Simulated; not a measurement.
Computed results, one entry a study.

Rh(111) / 5.0 Å / 1 layer Zn(0001) / 5.0 Å / Rh(111): current against voltage. The cell holds 25 atoms: 24 Rh and 1 Zn. Its edges and angles: a = 2.689 Å, b = 2.689 Å, c = 72.306 Å, α = 90.0°, β = 90.0°, γ = 120.0°. It derives from Rh and Zn. Regions: left lead, 12 atoms (12 Rh); right lead, 12 atoms (12 Rh); film, 1 atom (1 Zn). Vacuum lies along c. The calculation used plane-wave DFT, PBE, PAW files; density and current solved under bias between two reservoirs (Landauer), atoms on ideal sites; PAW set soft_1, with cutoff 420 eV, 8×8×1 k-mesh, Fermi-Dirac occupations, smearing width 0.1 eV, lead face Rh(111), film Zn(0001), film layers 1, gap left 5 Å, gap right 5 Å, PAW set soft 1 in one of its runs. The conductance at 0 V, with the probe is 9.7e13 S/m², the current density at 0.5 V, with the probe is 4.05e13 A/m² and the voltage drop at 0.5 V, with the probe is 0.491 V. It took 2 runs, 13 min in all on 4 threads of Arm Neoverse V2, shared host (the runs of this entry). With the voltage probe the junction passes 4.1e13 A/m² at 0.5 V and has a conductance of 9.7e13 S/m² at 0 V. With 0.078 G0 per surface cell the junction lies between tunnelling and contact. The program's warnings: xc potential rough in thin density. On every other k-point the current with the probe differs by up to 7.4 % (at 0.5 V), a sign, though no proof, that the mesh serves.

[Hosts, paths, dates, database ids (printed as entryN), source tags and the programs' standing remarks are cut or masked in the printed files.]
